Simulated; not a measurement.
# From LDA to G0W0: MgBrF (1T monolayer (Janus))

Wanted: the fundamental gap of MgBrF (1T monolayer (Janus)) with a many-body correction, and what it costs.

Main program and level: unnamed code; LDA, then G0W0 on it, plane waves, PAW.

Report form: the programs' logs are mostly left out.

### Step 1. The structure

The cell holds 3 atoms: 1 Mg, 1 F and 1 Br. Its edges and angles: a = 3.414 Å, b = 3.414 Å, c = 28.000 Å, α = 90.0°, β = 90.0°, γ = 120.0°. Vacuum lies along c.

Structure file:

```cif
data_structure
_symmetry_space_group_name_H-M 'P 1'
_symmetry_Int_Tables_number 1
_cell_length_a 3.4138
_cell_length_b 3.4138
_cell_length_c 28.0000
_cell_angle_alpha 90.000
_cell_angle_beta 90.000
_cell_angle_gamma 120.000
_cell_volume 282.59
loop_
_atom_site_label
_atom_site_type_symbol
_atom_site_fract_x
_atom_site_fract_y
_atom_site_fract_z
_atom_site_occupancy
Mg1 Mg 0.00000 0.00000 0.51464 1
F2 F 0.33333 0.66667 0.54330 1
Br3 Br 0.66667 0.33333 0.45670 1
```

The structure was relaxed with LDA. The runs that relaxed it are not among those shown. The default PAW set here is soft_2. Its files were made with PBE. The Coulomb interaction is cut off across the vacuum.

### Step 2. The LDA band structure

The cheap functional maps the bands first; the places of the edges decide which points the dearer methods must see.

This step: DFT, LDA, plane waves, PAW.

Input file input.yaml:

```yaml
crystal:
  lattice:
    - [3.4137877791, 0.0, 0.0]
    - [-1.7068938896, 2.9564269398, 0.0]
    - [0.0, 0.0, 28.0]
  atoms:
    - { symbol: Mg, position: [0.0, 0.0, 0.5146408325] }
    - { symbol: F, position: [0.3333333333, 0.6666666667, 0.5432973803] }
    - { symbol: Br, position: [0.6666666667, 0.3333333333, 0.4567026197] }
  periodic: [true, true, false]
kpoints:
  mp_grid: { grid: [6, 6, 1] }
  band_path:
    path:
      - [0, 0, 0]
      - [0.5, 0, 0]
      - [0.3333333333333, 0.3333333333333, 0]
      - [0, 0, 0]
    npoints: 10
hamiltonian:
  xc: lda
scf:
  occupations: { method: fermi_dirac, width: 0.02 }
  n_extra_bands: 5
output:
  eigenvalues: true
  write_density: true
  write_potential: true
  elf: true
  volumetric_format: npy
```

Command:

```console
$ dft run input.yaml --threads 4 --pin off --max-ram 13824MiB --backend cpu --events-out ev --progress --plain --runs-dir out
```

It took 3 s on 4 threads of Arm Neoverse V1, shared host; peak memory 0.45 GiB.

This step gave:

```yaml
filled_bands: 12
gap: 2.515 eV
valence_top_at: Γ
conduction_bottom_at: Γ
least_direct_gap: 2.515 eV
cell_height: 28.00 Å
thickness_between_outer_atoms: 2.425 Å
ionisation_potential_top_face: 4.921 eV
electron_affinity_top_face: 2.406 eV
```

The gap is direct, at Γ.

Electronic bands along the path, in eV, zero at the top of the highest nominally filled band:

```
  point  band 9  band 10  band 11  band 12  band 13  band 14  band 15  band 16
      Γ   -5.21    -2.93     0.00     0.00     2.51     4.96     5.60     6.14
halfway   -5.28    -2.47    -2.43    -0.56     3.80     6.02     6.59     6.95
      M   -5.38    -3.89    -2.02    -1.02     5.35     6.47     6.82     7.46
halfway   -5.28    -3.74    -1.96    -1.92     5.79     6.87     7.63     8.09
      K   -5.20    -3.41    -2.87    -1.89     6.39     7.27     7.54     8.01
halfway   -5.25    -2.69    -2.35    -1.05     4.17     6.38     6.86     7.18
      Γ   -5.21    -2.93     0.00     0.00     2.51     4.96     5.60     6.14
```

Valence density in the ca plane at fractional y = 0.000, with atoms of Mg within 0.2 Å of it. It is the smooth field of the valence electrons, not physical close to the nuclei.

Ten steps, logarithmic in the rise over the least value, from '0' (0 e/Å³) to '9' (24 e/Å³), each cell a mean:
```
00000000000000000004885100000000000000000000
00000000000000001111331000000000000000000000
00000000000000011111000000000000000000000000
00000000000000112211001110000000000000000000
00000000000000122211001110000000000000000000
00000000000000112211001100000000000000000000
00000000000000011111110000000000000000000000
00000000000000000012663000000000000000000000
00000000000000000005996100000000000000000000
```
Columns run along c (16.0 Å, from fractional 0.24 to 0.81 of the cell), rows up along a (3.4 Å). Atoms in or near the plane, at fractional coordinates: Mg at (0.51, 0.00).

Electrostatic potential energy in the ca plane at fractional y = 0.000, with atoms of Mg within 0.2 Å of it. With pseudopotentials it is smooth inside the atoms' cores, unlike the true potential.

Ten even steps from '0' (-25 eV) to '9' (1 eV), each cell a mean:
```
99999999999999999850000368899999999999999999
99999999999999998874102578899999999999999999
99999999999999987777656788999999999999999999
99999999999999876678888889999999999999999999
99999999999999875678888889999999999999999999
99999999999999877777777889999999999999999999
99999999999999988876435688999999999999999999
99999999999999999862000478899999999999999999
99999999999999999850000268899999999999999999
```
Columns run along c (16.0 Å, from fractional 0.24 to 0.81 of the cell; values clipped at the 3rd and 97th percentile), rows up along a (3.4 Å). Atoms in or near the plane, at fractional coordinates: Mg at (0.51, 0.00).

### Step 3. One-shot GW

G0W0 replaces the xc potential by the self-energy, built once from these orbitals. Only a window of levels is corrected, while the sums run over the empty bands that the input names.

This step: G0W0 on LDA, plane waves, PAW.

input.yaml, the sections that differ from step 2:

```yaml
kpoints:
  mp_grid: { grid: [6, 6, 1] }
scf:
  occupations: { method: fixed }
  convergence: { dr2_threshold: 1.0e-10 }
gw:
  n_empty_bands: 375
  ecut_chi: 70.0
  qp_bands: [v2, c2]
  qp_kpoints: band_edges
  screening: { model: contour_deformation }
# crystal, hamiltonian: as in step 2
# output: removed
```

The job ended after 2.2 min (4 threads; peak memory 3.1 GiB; 8.3 min of CPU time).

Numbers from this step:

```
bands summed                                 : 387
plane waves in the screening matrix          : 381
q-points in the mesh                         : 36
G0W0 gap on the mesh                         : 5.604 eV
k of the valence top                         : 0, 0, 0
k of the conduction bottom                   : 0, 0, 0
starting gap on the mesh                     : 2.515 eV
Z at the valence top                         : 0.8258
Z at the conduction bottom                   : 0.8819
least direct G0W0 gap on the computed points : 5.604 eV
```

The gap on the mesh goes from 2.51 eV to 5.60 eV, a correction of +3.09 eV. Between the two edge states, bare exchange in place of the xc potential would open the gap by 7.24 eV, and correlation takes back 4.15 eV.

Limits: finite bands, cutoff and mesh; coarse mesh for a sheet; no spin-orbit coupling. v1 is the top filled band, c1 the lowest empty one. Levels before and after the correction, in eV, zero at the valence-band top of each column:

```
           conduction bottom  valence top
Kohn-Sham               2.51         0.00
     G0W0               5.60         0.00
```

```
             level  occupation  energy (eV)
Kohn-Sham  Γ v2-v1           2        0.000
Kohn-Sham     Γ c1           0        2.515
Kohn-Sham     Γ c2           0        4.954
     G0W0  Γ v2-v1           2        0.000
     G0W0     Γ c1           0        5.604
     G0W0     Γ c2           0        6.739
```

The parts of the quasiparticle energy at the two band edges (eV; QP = start + Σx + Σc − Vxc):

```
 run               edge  start      Σx     Σc     Vxc     Z     QP
G0W0        valence top  -5.73  -20.64   1.74  -17.45  0.83  -7.18
G0W0  conduction bottom  -3.22   -5.23  -2.40   -9.28  0.88  -1.58
```

### Step 4. What spin-orbit coupling does to the gap

Spin-orbit coupling can split or shift the edges; a non-collinear run measures by how much.

This step: DFT, LDA with spin-orbit coupling, plane waves, PAW.

input.yaml, the sections that differ from step 3:

```yaml
kpoints:
  mp_grid: { grid: [9, 9, 1] }
  band_path:
    path:
      - [0, 0, 0]
      - [0.5, 0, 0]
      - [0.3333333333333, 0.3333333333333, 0]
      - [0, 0, 0]
    npoints: 10
scf:
  occupations: { method: fixed }
  n_extra_bands: 10
magnetization:
  noncollinear: true
  spin_orbit: true
output:
  eigenvalues: true
  write_density: true
  write_potential: true
  elf: true
  volumetric_format: npy
# crystal, hamiltonian: as in step 3
# gw: removed
```

Elapsed: 21 s, on 4 threads; peak memory 1.1 GiB.

This step gave:

```yaml
filled_bands: 24
gap: 2.322 eV
valence_top_at: Γ
conduction_bottom_at: Γ
least_direct_gap: 2.322 eV
cell_height: 28.00 Å
thickness_between_outer_atoms: 2.425 Å
ionisation_potential_top_face: 4.728 eV
electron_affinity_top_face: 2.406 eV
```

The gap stands −0.19 eV against LDA.

With spin-orbit coupling the LDA gap goes from 2.515 eV to 2.322 eV, a change of −0.193 eV, read at the same corners and edge points and on the mesh. Added to the G0W0 gap, 5.604 eV, it gives 5.410 eV.

### Step 5. Outcome

| Quantity | Value |
| --- | --- |
| LDA gap | 2.51 eV, direct |
| G0W0 gap on the mesh | 5.60 eV, from k = Γ to k = Γ |
| with the spin-orbit change | 5.41 eV |
| GW settings | 6×6×1 mesh, 375 empty bands, screening to 70 eV |
| known limits | not at the basis limit; coarse mesh for a sheet |

**Reading.** G0W0 changes the gap by +3.09 eV, from 2.51 eV to 5.60 eV on the mesh: the valence edge shifts by −1.45 eV and the conduction edge by +1.64 eV on the run's own scale; in a sheet such absolute shifts are far from their band limit. Z is 0.83 and 0.88 at the edges, as usual for well-defined quasiparticles. The GW step took 2.2 min, about 44 times the 3 s of the LDA step. The run is at finite bands, cutoff and mesh; with a second rung (387 bands and 70 eV gave 5.60 eV, 702 bands and 105 eV 5.81 eV), a line in one over the bands estimates the limit at 6.07 eV on this mesh. The mesh in the plane is coarse for a sheet; gap and any exciton binding can still move on denser ones.

[Paths, hosts, dates, memory and timing lines, banners, echoed tables and standing remarks are left out of the program output.]

[Logs are printed without paths, hosts, clocks, repeated set-up lines and the standing remarks that a program may print on its own settings, such as how far it seeks lower states.]

[Runs of the session that timed out or met a known fault of the program may be left out.]

[Cells called generated may have been cut or substituted from an entry of the Crystallography Open Database or the Materials Project.]

[Hosts, paths, dates, database ids (printed as entryN), source tags and the programs' standing remarks are cut or masked in the printed files.]
